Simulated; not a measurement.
## GaN (honeycomb monolayer): the gap up the ladder of methods

Which level of theory is worth its cost for the gap of GaN (honeycomb monolayer)?

Main program and level: unnamed code; density functionals, hybrids and G0W0, plane waves, PAW.

### Step 1. The starting structure

The cell holds 2 atoms: 1 Ga and 1 N. Its edges and angles: a = 3.207 Å, b = 3.207 Å, c = 23.200 Å, α = 90.0°, β = 90.0°, γ = 120.0°. Vacuum lies along c.

Coordinates:

```cif
data_structure
_symmetry_space_group_name_H-M 'P 1'
_symmetry_Int_Tables_number 1
_cell_length_a 3.2066
_cell_length_b 3.2066
_cell_length_c 23.2000
_cell_angle_alpha 90.000
_cell_angle_beta 90.000
_cell_angle_gamma 120.000
_cell_volume 206.59
loop_
_atom_site_label
_atom_site_type_symbol
_atom_site_fract_x
_atom_site_fract_y
_atom_site_fract_z
_atom_site_occupancy
Ga1 Ga 0.33333 0.66667 0.50000 1
N2 N 0.66667 0.33333 0.50000 1
```

The structure was relaxed with PBE-D3(BJ). The runs that relaxed it are not among those shown. The Coulomb interaction is cut off across the vacuum.

### Step 2. PBE on the 9×9×1 mesh

Levels along a band path, at the cheap level, show where the edges lie and whether the meshes to come will hold them.

This step: DFT, PBE, plane waves, PAW; PAW set soft_1.

The input, input.yaml:

```yaml
crystal:
  lattice:
    - [3.2065914218, 0.0, 0.0]
    - [-1.6032957109, 2.7769896309, 0.0]
    - [0.0, 0.0, 23.2]
  atoms:
    - { symbol: Ga, position: [0.3333333333, 0.6666666667, 0.5] }
    - { symbol: "N", position: [0.6666666667, 0.3333333333, 0.5] }
  periodic: [true, true, false]
kpoints:
  mp_grid: { grid: [9, 9, 1] }
  band_path:
    path:
      - [0, 0, 0]
      - [0.5, 0, 0]
      - [0.3333333333333, 0.3333333333333, 0]
      - [0, 0, 0]
    npoints: 10
hamiltonian:
  xc: pbe
  pseudopotentials: { kind: paw, paw: { folder: soft_1 } }
scf:
  occupations: { method: fermi_dirac, width: 0.02 }
  n_extra_bands: 4
output:
  eigenvalues: true
  write_density: true
  write_potential: true
  elf: true
  volumetric_format: npy
```

Launch:

```console
$ dft run input.yaml --threads 4 --pin off --max-ram 17510MiB --backend cpu --events-out ev --progress --plain --runs-dir out
```

Numbers of over 12 decimals in the logs are rounded to 6 here.

Output:

```text
scf.n_extra_bands = 4 over 9 filled bands (N_el = 18.0): the run solves 13 bands
Engine: dft, aarch64-unknown-linux-gnu
Pseudopotentials: kind: paw
Pseudopotential: Ga, paw, valence charge 13, recommended cutoff 420 eV (normal), soft_1/Ga.paw
Pseudopotential: N, paw, valence charge 5, recommended cutoff 420 eV (normal), soft_1/N.paw
Functional definition: PBE
  parameter kappa = 0.804
  parameter beta = 0.066725
  exchange = pbe_x(kappa = kappa, mu = beta*pi^2/3)
  correlation = pbe_c(beta = beta)
Crystal: 2 atoms, lattice volume = 206.588 Å³
Basis set: ecut = 420 eV, 4085 PW (Γ)
Bands: 13, of which v1, the nominal top of the filled ones, is band 9 counted from 1 (8 counted from 0)
Symmetry: 12 space group operations
Space group: P-6m2 (ITA 187), of the structure as read, at distance tolerance 5.9e-5 Å
k-points: 12 of 81 (time reversal used)
Non-local potential: Ga, projectors of the file, l = 0: 2, l = 1: 2, l = 2: 3, l = 3: 1
Non-local potential: N, projectors of the file, l = 0: 2, l = 1: 2, l = 2: 1
PAW form: soft (Blöchl's): semilocal exchange-correlation on the pseudo side does not see the compensation charge
PAW one-centre angular grid: Ga, 590 points (default); XC on 64 Gauss nodes
PAW one-centre angular grid: N, 110 points (default); XC on 64 Gauss nodes
Initial density: superposition of atomic densities (neutral atoms: chi_scale 0, normalization atom)
Initial wavefunctions: pseudopotential atomic-orbital guess
Functional: x = pbe(κ = 0.804, μ = 0.219515), c = pbe(β = 0.066725)
SCF iter   1: F=—  HF=-4170.036304 eV  |F-HF|=—  |Δ(HF+E_count)|=         —  Δρ=6.18e-2  dr2=1.02e1  ethr=3.10e-3  ⟨swp⟩=8.3  Hψ=1279  notcnv=0
preconditioner: auto → none  [insulator: Δε(μ)=4.347 eV  Ē_g=16.962 eV  σ=0.020 eV  W_gap=1.00  n_scr=12 (ndim 8)  ℏωp=11.0 eV  f_vac=0.785  D(μ)=0.00/eV (n_scr^D=0)  ε∞_Penn≈1.4]
SCF iter   2: F=—  HF=-4168.235744 eV  |F-HF|=—  |Δ(HF+E_count)|=    1.80e0  Δρ=4.73e-2  dr2=4.02e0  ethr=3.10e-3  ⟨swp⟩=4.2  Hψ=526  notcnv=0
SCF iter   3: F=—  HF=-4167.226125 eV  |F-HF|=—  |Δ(HF+E_count)|=    1.01e0  Δρ=9.69e-3  dr2=1.15e-1  ethr=3.10e-3  ⟨swp⟩=3.0  Hψ=454  notcnv=0
SCF iter   4: F=—  HF=-4167.228035 eV  |F-HF|=—  |Δ(HF+E_count)|=   1.91e-3  Δρ=3.92e-3  dr2=2.84e-2  ethr=6.42e-4  ⟨swp⟩=4.3  Hψ=416  notcnv=0
SCF iter   5: F=—  HF=-4167.213113 eV  |F-HF|=—  |Δ(HF+E_count)|=   1.49e-2  Δρ=1.33e-3  dr2=5.19e-3  ethr=1.58e-4  ⟨swp⟩=3.1  Hψ=366  notcnv=0
SCF iter   6: F=—  HF=-4167.211721 eV  |F-HF|=—  |Δ(HF+E_count)|=   1.39e-3  Δρ=6.66e-4  dr2=1.08e-3  ethr=2.89e-5  ⟨swp⟩=3.2  Hψ=274  notcnv=0
SCF iter   7: F=—  HF=-4167.211431 eV  |F-HF|=—  |Δ(HF+E_count)|=   2.90e-4  Δρ=1.37e-4  dr2=3.87e-5  ethr=5.99e-6  ⟨swp⟩=3.5  Hψ=349  notcnv=0
SCF iter   8: F=—  HF=-4167.211408 eV  |F-HF|=—  |Δ(HF+E_count)|=   2.29e-5  Δρ=1.72e-5  dr2=3.73e-7  ethr=2.15e-7  ⟨swp⟩=3.4  Hψ=309  notcnv=0
SCF iter   9: F=-4167.211408 eV  HF=-4167.211408 eV  |F-HF|=3.77e-8  |Δ(HF+E_count)|=   1.64e-7  Δρ=4.74e-6  dr2=4.20e-8  ethr=5.56e-10  ⟨swp⟩=6.2  Hψ=875  notcnv=0
SCF 1 converged in 9 iterations: F = -4167.211408 eV  dr2 = 4.20e-8
[...]
NSCF: frozen V_eff on 31 k-points
WARN: The output density's exchange-correlation potential varies sharply where the density is thin. Do not read a vacuum level from v_tot or v_xc, or from such a field of the output density. On a cell that repeats whose density bears no net charge and no dipole along the vacuum's axis use v_es (v_loc + v_h of the components); under efield.dipole_correction with no amplitude use v_es + v_field, which holds any externa [...]
SCF converged after 9 iterations
Free energy (F): -4167.211408 eV
Harris-Foulkes:  -4167.211408 eV  (|F-HF|=3.77e-8)
Internal energy: -4167.211408 eV  (E = F + TS)
E sigma→0 (E₀):  -4167.211408 eV
Fermi energy:    -4.192019 eV
--- Per-component energies (eV) ---
  E_band       = -269.224779
  E_kinetic    = 238.440777
  E_local      = -18844.437116  (includes V_loc(G=0)·N_el)
  E_nonlocal   = -55.978670
  E_hartree    = 9477.067404
  E_xc         = -121.274076
  E_vxc        = -129.315216  (∫ρ·V_xc dr)
  E_paw        = -2122.313540  (= ΣΔE_a)
  E_vpaw       = -432.066885  (= ΣTr[D̂ρ^β])
  E_aug_tail   = 0.000673  (compensation charges beyond the density's cutoff)
  E_ewald      = 7261.283140
  E_smearing   = -0.000000  (= −TS)
  E_closure    = 0.000000  (closes the sum)
  Σ components = -4167.211408   (vs F -4167.211408, Δ=0.00e0)
--- Band table (eV; the first three rows and the last of 12) ---
  k-point 0: bands = [... 5 lower, -17.7452, -7.8756, -5.5781, -5.5781, -3.1057, -0.5216 (-0.5253°), -0.1329, 0.6283]
  k-point 1: bands = [... 5 lower, -17.6784, -7.6812, -6.5837, -5.8239, -2.3939, -0.3555 (-0.3580°), 0.1728, 0.8225]
  k-point 2: bands = [... 5 lower, -17.4604, -8.3486, -7.1358, -6.3935, -1.3502, 0.0024 (0.0020°), 0.9465, 1.3664]
  k-point 11: bands = [... 5 lower, -16.2070, -10.8450, -9.5479, -5.2922, -0.2078, 2.1296, 3.5938, 4.0741]
  ° read free of the cell's end (the report's vacuum.weakly_bound_levels)
```

The job ended after 1.8 s (4 threads of Arm Neoverse V2, shared host; peak memory 0.4 GiB; 6.3 s of CPU time).

The column dr2 measures how far the density is from self-consistency, as an energy; F and HF (Harris–Foulkes) agree once it is small.

Numbers from this step:

```yaml
filled_bands: 9
gap: 2.186 eV
valence_top_at: K
conduction_bottom_at: Γ
least_direct_gap: 2.472 eV
cell_height: 23.2 Å
thickness_between_outer_atoms: 0 Å
ionisation_potential_top_face: 5.292 eV
electron_affinity_top_face: 3.106 eV
```

The gap is indirect, with the least direct gap 0.29 eV higher.

### Step 3. PBE+SOC on the 9×9×1 mesh

The many-body steps leave out spin-orbit coupling, so its effect is taken from a two-component run, with twice the bands.

This step: DFT, PBE with spin-orbit coupling, plane waves, PAW; PAW set soft_1.

The input, input.yaml:

```yaml
crystal:
  lattice:
    - [3.2065914218, 0.0, 0.0]
    - [-1.6032957109, 2.7769896309, 0.0]
    - [0.0, 0.0, 23.2]
  atoms:
    - { symbol: Ga, position: [0.3333333333, 0.6666666667, 0.5] }
    - { symbol: "N", position: [0.6666666667, 0.3333333333, 0.5] }
  periodic: [true, true, false]
kpoints:
  mp_grid: { grid: [9, 9, 1] }
  band_path:
    path: [[0.0, 0.0, 0.0], [0.5, 0.0, 0.0], [0.3333333333, 0.3333333333, 0.0]]
    npoints: 1
hamiltonian:
  xc: pbe
  pseudopotentials: { kind: paw_fr, paw: { folder: soft_1 } }
scf:
  occupations: { method: fixed }
  n_extra_bands: 8
magnetization:
  noncollinear: true
  spin_orbit: true
output:
  eigenvalues: true
```

Output:

```text
[...]
non-collinear run that drives no moment, with spin-orbit: no starting moment large enough to seed its density (crystal.atoms[].spin), no starting occupations that ask for one, no magnetisation constraint and no magnetic field, so the semilocal B_xc is pinned to zero
Crystal: 2 atoms, lattice volume = 206.588 Å³
Basis set: ecut = 420 eV, 4085 PW (Γ)
Bands: 26, of which v1, the nominal top of the filled ones, is band 18 counted from 1 (17 counted from 0)
Symmetry: 12 space group operations + 12 with time reversal
[...]
k-points: 12 of 81 (time reversal used)
Projection manifold: j_resolved (fully-relativistic pseudo-atomic orbitals)
[...]
Magnetization: |M| = 0.0000 μB,  M = (+0.0000, +0.0000, +0.0000) μB
Absolute magnetization: 0.0000 μB (∫|m|)
  site 0: m = (+0.0000, +0.0000, +0.0000) μB, |m| = 0.0000 μB  (R = 0.76 Å)
  site 1: m = (+0.0000, +0.0000, +0.0000) μB, |m| = 0.0000 μB  (R = 0.76 Å)
Free energy (F): -4167.291901 eV
[...]
Internal energy: -4167.291901 eV  (E = F + TS)
E sigma→0 (E₀):  -4167.291901 eV
Fermi energy:    -5.288481 eV
[...]
--- Band table (eV; the first three rows and the last of 12) ---
  k-point 0: bands = [... 14 lower, -5.5841, -5.5841, -5.5723, -5.5723, -3.1054, -3.1054, -0.5216 (-0.5253°), -0.5216 (-0.5253°), ... 4 higher]
  k-point 1: bands = [... 14 lower, -6.5837, -6.5837, -5.8240, -5.8240, -2.3937, -2.3937, -0.3555 (-0.3580°), -0.3555 (-0.3580°), ... 4 higher]
  k-point 2: bands = [... 14 lower, -7.1364, -7.1364, -6.3935, -6.3935, -1.3502, -1.3502, 0.0023 (0.0019°), 0.0023 (0.0019°), ... 4 higher]
  k-point 11: bands = [... 14 lower, -9.5803, -9.5172, -5.2956, -5.2885, -0.2103, -0.2092, 2.1256, 2.1340, ... 4 higher]
  ° read free of the cell's end (the report's vacuum.weakly_bound_levels)
[key lines of the parts left out:]
SCF converged after 8 iterations
```

Wall time 5 s (4 threads); peak memory 0.8 GiB; 18 s of CPU time.

Numbers from this step:

```
gap                             : 2.183 eV
valence top at                  : K
conduction bottom at            : Γ
least direct gap                : 2.467 eV
cell height                     : 23.2 Å
thickness between outer atoms   : 0 Å
ionisation potential (top face) : 5.288 eV
electron affinity (top face)    : 3.105 eV
```

The gap is that of PBE.

### Step 4. HSE06 on the 6×6×1 mesh

HSE06 mixes in a quarter of exact exchange at short range. Exchange couples all pairs of k points, which makes a full band path dear, so levels are read on the mesh and at chosen points.

This step: DFT, HSE06, plane waves, PAW; PAW set soft_1.

input.yaml, the sections that differ from step 3:

```yaml
kpoints:
  mp_grid: { grid: [6, 6, 1] }
  band_path:
    path: [[0.0, 0.0, 0.0], [0.5, 0.0, 0.0], [0.3333333333, 0.3333333333, 0.0]]
    npoints: 1
hamiltonian:
  xc: hse06
  pseudopotentials: { kind: paw, paw: { folder: soft_1 } }
scf:
  occupations: { method: fixed }
  n_extra_bands: 4
# crystal, output: as in step 3
# magnetization: removed
```

Output:

```text
[...]
davidson cushion auto → on  (no smearing: the cushion is to keep the highest requested band from converging to the state above it; pin scf.eigensolver.cushion to override)
Crystal: 2 atoms, lattice volume = 206.588 Å³
Basis set: ecut = 420 eV, 4085 PW (Γ)
Bands: 13, of which v1, the nominal top of the filled ones, is band 9 counted from 1 (8 counted from 0)
Symmetry: 12 space group operations
[...]
k-points: 7 of 36 (time reversal used)
[...]
--- Band table (eV; the first three rows and the last of 7) ---
  k-point 0: bands = [... 5 lower, -20.2312, -8.7429, -6.2389, -6.2389, -2.5624, -0.3335, 0.0383, 0.7293]
  k-point 1: bands = [... 5 lower, -20.0208, -8.2805, -8.1727, -6.7800, -1.3792, 0.0783, 0.7025, 1.1762]
  k-point 2: bands = [... 5 lower, -19.3609, -11.0090, -7.7206, -7.1353, 0.1360, 0.5178, 2.1191, 2.3842]
  k-point 6: bands = [... 5 lower, -18.4445, -11.7863, -10.4783, -5.9992, 0.4211, 3.0923, 3.9703, 4.6991]
  the weakly bound empty levels are not read free of the cell's end (exact_exchange)
[key lines of the parts left out:]
Free energy (F): -4167.595082 eV
Fermi energy:    -5.999190 eV
```

The job ended after 20 s (4 threads; peak memory 2 GiB).

This step gave:

```yaml
gap: 3.437 eV
valence_top_at: K
conduction_bottom_at: Γ
least_direct_gap: 3.677 eV
ionisation_potential_top_face: 5.999 eV
electron_affinity_top_face: 2.562 eV
```

The gap stands +1.25 eV against PBE.

### Step 5. G0W0@PBE, 6×6×1 mesh, 245 empty bands, screening to 65 eV, PAW set soft_1 files

Now the one-shot GW correction: screening in the RPA, then the self-energy of the levels asked for. This step takes PAW set soft_1 files.

This step: G0W0 on PBE, plane waves, PAW; PAW set soft_1.

The input, input.yaml:

```yaml
crystal:
  lattice:
    - [3.2065914218, 0.0, 0.0]
    - [-1.6032957109, 2.7769896309, 0.0]
    - [0.0, 0.0, 23.2]
  atoms:
    - { symbol: Ga, position: [0.3333333333, 0.6666666667, 0.5] }
    - { symbol: "N", position: [0.6666666667, 0.3333333333, 0.5] }
  periodic: [true, true, false]
kpoints:
  mp_grid: { grid: [6, 6, 1] }
hamiltonian:
  xc: pbe
  pseudopotentials: { kind: paw, paw: { folder: soft_1 } }
scf:
  occupations: { method: fixed }
  convergence: { dr2_threshold: 1.0e-10 }
gw:
  n_empty_bands: 245
  ecut_chi: 65.0
  qp_bands: [v2, c2]
  qp_kpoints: band_edges
  screening: { model: contour_deformation }
```

Output:

```text
[...]
Crystal: 2 atoms, lattice volume = 206.588 Å³
Basis set: ecut = 420 eV, 4085 PW (Γ)
Bands: 13, of which v1, the nominal top of the filled ones, is band 9 counted from 1 (8 counted from 0)
Symmetry: 12 space group operations
[...]
k-points: 7 of 36 (time reversal used)
[...]
5    11      0.9468    -8.4488    -3.6581   -13.3892  0.7668     2.2938     2.2292  root
     6     8     -9.5425   -20.1224     3.8321   -15.2756  0.6998   -10.6085   -10.5571  root
     6     9     -5.2870   -21.1011     3.1310   -17.1124  0.7339    -6.1680    -6.1447  root
     6    10     -0.2061    -5.2417    -3.4734    -9.6645  0.7885     0.7716     0.7434  root
     6    11      2.1340    -9.4711    -4.3544   -15.2785  0.7390     3.7297     3.5870  root ?
[key lines of the parts left out:]
SCF converged after 11 iterations
Free energy (F): -4167.207584 eV
Fermi energy:    -5.287048 eV
```

Run time: 30 s. Hardware: 4 threads; peak memory 1.5 GiB.

Numbers from this step:

* bands summed: 254
* plane waves in the screening matrix: 235
* G0W0 gap on the mesh: 4.096 eV
* k of the valence top: 0.3333, 0.3333, 0
* k of the conduction bottom: 0, 0, 0
* starting gap on the mesh: 2.185 eV
* least direct G0W0 gap on the computed points: 4.366 eV

The gap on the mesh goes from 2.18 eV to 4.10 eV, a correction of +1.91 eV. Between the two edge states, bare exchange in place of the xc potential would open the gap by 7.85 eV, and correlation takes back 5.94 eV.

### Step 6. Gap and cost by level

Times are wall times on 4 threads of Arm Neoverse V2, shared host, good to a factor of about two. G0W0 rows are gaps on the mesh, lowered by the amount that the mesh misses the start's edges, a rough step that assumes the same correction there, and left as they are where G0W0 moved an edge. Each GW time includes its own self-consistent start, and the row with a band path holds that path's cost.

```tsv
level	mesh	empty bands, cutoff	gap (eV)	least direct gap (eV)	time
PBE	9×9×1	-	2.19	2.47	1.8 s
PBE+SOC	9×9×1	-	2.18	2.47	5 s
HSE06	6×6×1	-	3.44	3.68	20 s
G0W0@PBE	6×6×1	245, 65 eV	4.10	-	30 s
```

### Step 7. Outcome

- PBE: 2.19 eV
- PBE+SOC: 2.18 eV
- HSE06: 3.44 eV
- G0W0@PBE: 4.10 eV (254 bands)
- how G0W0 is read: gap on the mesh, lowered by the amount that the mesh misses the start's edges, a rough step that assumes the same correction there
- known limits: not at the basis limit; coarse mesh for a sheet; no spin-orbit coupling

What this shows: No functional comes within 0.25 eV of G0W0@PBE. Of the functionals, HSE06 lies nearest G0W0@PBE (−0.66 eV). Spin-orbit coupling changes the PBE gap by −0.003 eV; only rows marked SOC hold it. Bands and cutoff are finite, so the gap is not at the basis limit. The miss can reach some tenths of an eV and take either sign; the mesh is an error of its own. The mesh in the plane is coarse for a sheet; gap and any exciton binding can still move on denser ones.

[Paths, hosts, dates, memory and timing lines, banners, echoed tables and standing remarks are left out of the program output.]

[Logs are printed without paths, hosts, clocks, repeated set-up lines and the standing remarks that a program may print on its own settings, such as how far it seeks lower states.]

[Runs of the session that timed out or met a known fault of the program may be left out.]

[Cells called generated may have been cut or substituted from an entry of the Crystallography Open Database or the Materials Project.]

[Hosts, paths, dates, database ids (printed as entryN), source tags and the programs' standing remarks are cut or masked in the printed files.]
